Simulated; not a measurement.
Records of electronic-structure calculations.

**InBi (model cell, started as NiAs type): phonons and vibrational spectra**

Symmetry: P6_3/mmc, No. 194, hexagonal system. The conventional cell has a = 4.182 Å, b = 4.182 Å, c = 7.899 Å, α = 90.00°, β = 90.00°, γ = 120.00°. In has 6 Bi at 3.12 Å nearest. Bi has 6 In at 3.12 Å nearest. Farther neighbours are not listed.

```xyz
4
Lattice="4.1818 0.0000 0.0000 -2.0909 3.6215 0.0000 0.0000 0.0000 7.8991" Properties=species:S:1:pos:R:3 pbc="T T T"
In    0.0000    0.0000    0.0000
In    0.0000    0.0000    3.9495
Bi    0.0000    2.4144    1.9748
Bi    2.0909    1.2072    5.9243
```

| Property | Result |
| --- | --- |
| method | DFT PBEsol, scalar-relativistic, plane waves, PAW |
| program | unnamed code |
| settings of one run | cutoff 420 eV, 12×12×6 k-mesh, 3×3×2 q-mesh, Methfessel-Paxton occupations, smearing width 0.2 eV |
| cost | 5 runs, 8.6 min in all on 4 threads of Intel Xeon 6975P-C (Granite Rapids), shared host (the runs of this entry) |
| notes | The structure was built from a prototype and need not be the compound’s stable phase. The program’s warnings: phonon interpolation lacks quadrupole term and vibrations at or below zero. With no gap, or one that is small against the smearing, the frequencies hang on the k mesh and the smearing, most of all near Kohn anomalies. Spin-orbit coupling is left out, which can matter for the heavy elements here. The starting cell was built on a prototype and not taken from a measurement, so the phase need not exist. These are harmonic frequencies at zero temperature: anharmonic shifts, linewidths and thermal expansion are left out. |
| space group after relaxation (within 0.01 Å) | P6_3/mmc |
| volume per atom | 29.9 Å³ |
| electronic character | no gap on this mesh |
| highest optical mode at the zone centre (no LO-TO term) | 106 cm⁻¹ |
| lowest optical zone-centre mode | 57.6 cm⁻¹ |
| lowest mode on the q mesh (acoustic modes at Γ apart) | -16.7 cm⁻¹ |
| highest frequency on the path or at a solved wavevector | 119 cm⁻¹ |
| imaginary modes on the 3×3×2 q mesh | yes |

Modes are clearly imaginary (beyond 10i cm⁻¹) at 2 of the 6 irreducible wavevectors, most at q = (0.333, 0.333, -0.5) (16.7i cm⁻¹), so this structure is not a minimum of the energy. The optical modes at Γ span 58 to 106 cm⁻¹.

[Logs are printed without paths, hosts, clocks, repeated set-up lines and the standing remarks that a program may print on its own settings, such as how far it seeks lower states.]

[Hosts, paths, dates, database ids (printed as entryN), source tags and the programs' standing remarks are cut or masked in the printed files.]
